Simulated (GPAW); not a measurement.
Records of electronic-structure calculations.

```xyz
15
Lattice="9.000 0.000 0.000 0.000 9.000 0.000 0.000 0.000 33.800" Properties=species:S:1:pos:R:3 subject="Ballistic transport through an Al chain with a Zn atom bridging one bond, from relaxation to T(E)" method="GPAW LCAO, PAW setups; Landauer transmission from Green's functions with principal layers (ASE), zero bias (and 2 further levels or steps)" program="GPAW 26.7.0" settings_of_one_run="DZP basis, PBE, grid spacing 0.2 Å, smearing width 0.1 eV, energies (-2, 2, 0.025) eV, broadening 0.0001 eV, 1×1×3 SCF mesh, 12 k-points along the leads, period 9.6 Å, temperature 300 K, bias (0.1, 0.2, 0.5, 1, 1.5, 2) V" cost="7 runs, 8.9 min in all on 1 thread of Arm Neoverse V2, shared host (the runs of this entry)" notes="The leads kept an estimated spacing and the cell its length, so the junction may be under some tension or compression. The geometry comes from the orbital basis, which tends to overbind, and kept the symmetry of the start, so a structure of lower symmetry may lie lower. The currents use the zero-bias T(E) throughout, which holds only while the bias is small against the distance to the nearest feature." conductance="1.64 G₀" transmission_at_the_fermi_level_mean_of_the_spins="1.64" thermopower="about 0 (under 1.5 μV/K)" open_channels_of_the_lead_there="2"
Al    4.500    4.500    1.200
Al    4.500    4.500    3.600
Al    4.500    4.500    6.000
Al    4.500    4.500    8.400
Al    4.500    4.500   10.800
Al    4.500    4.500   13.200
Al    4.454    4.500   15.666
Zn    6.692    4.500   16.900
Al    4.454    4.500   18.134
Al    4.500    4.500   20.600
Al    4.500    4.500   23.000
Al    4.500    4.500   25.400
Al    4.500    4.500   27.800
Al    4.500    4.500   30.200
Al    4.500    4.500   32.600
```

[Logs are printed without paths, hosts, clocks, repeated set-up lines and the standing remarks that a program may print on its own settings, such as how far it seeks lower states.]

[Hosts, paths, dates, database ids (printed as entryN), source tags and the programs' standing remarks are cut or masked in the printed files.]
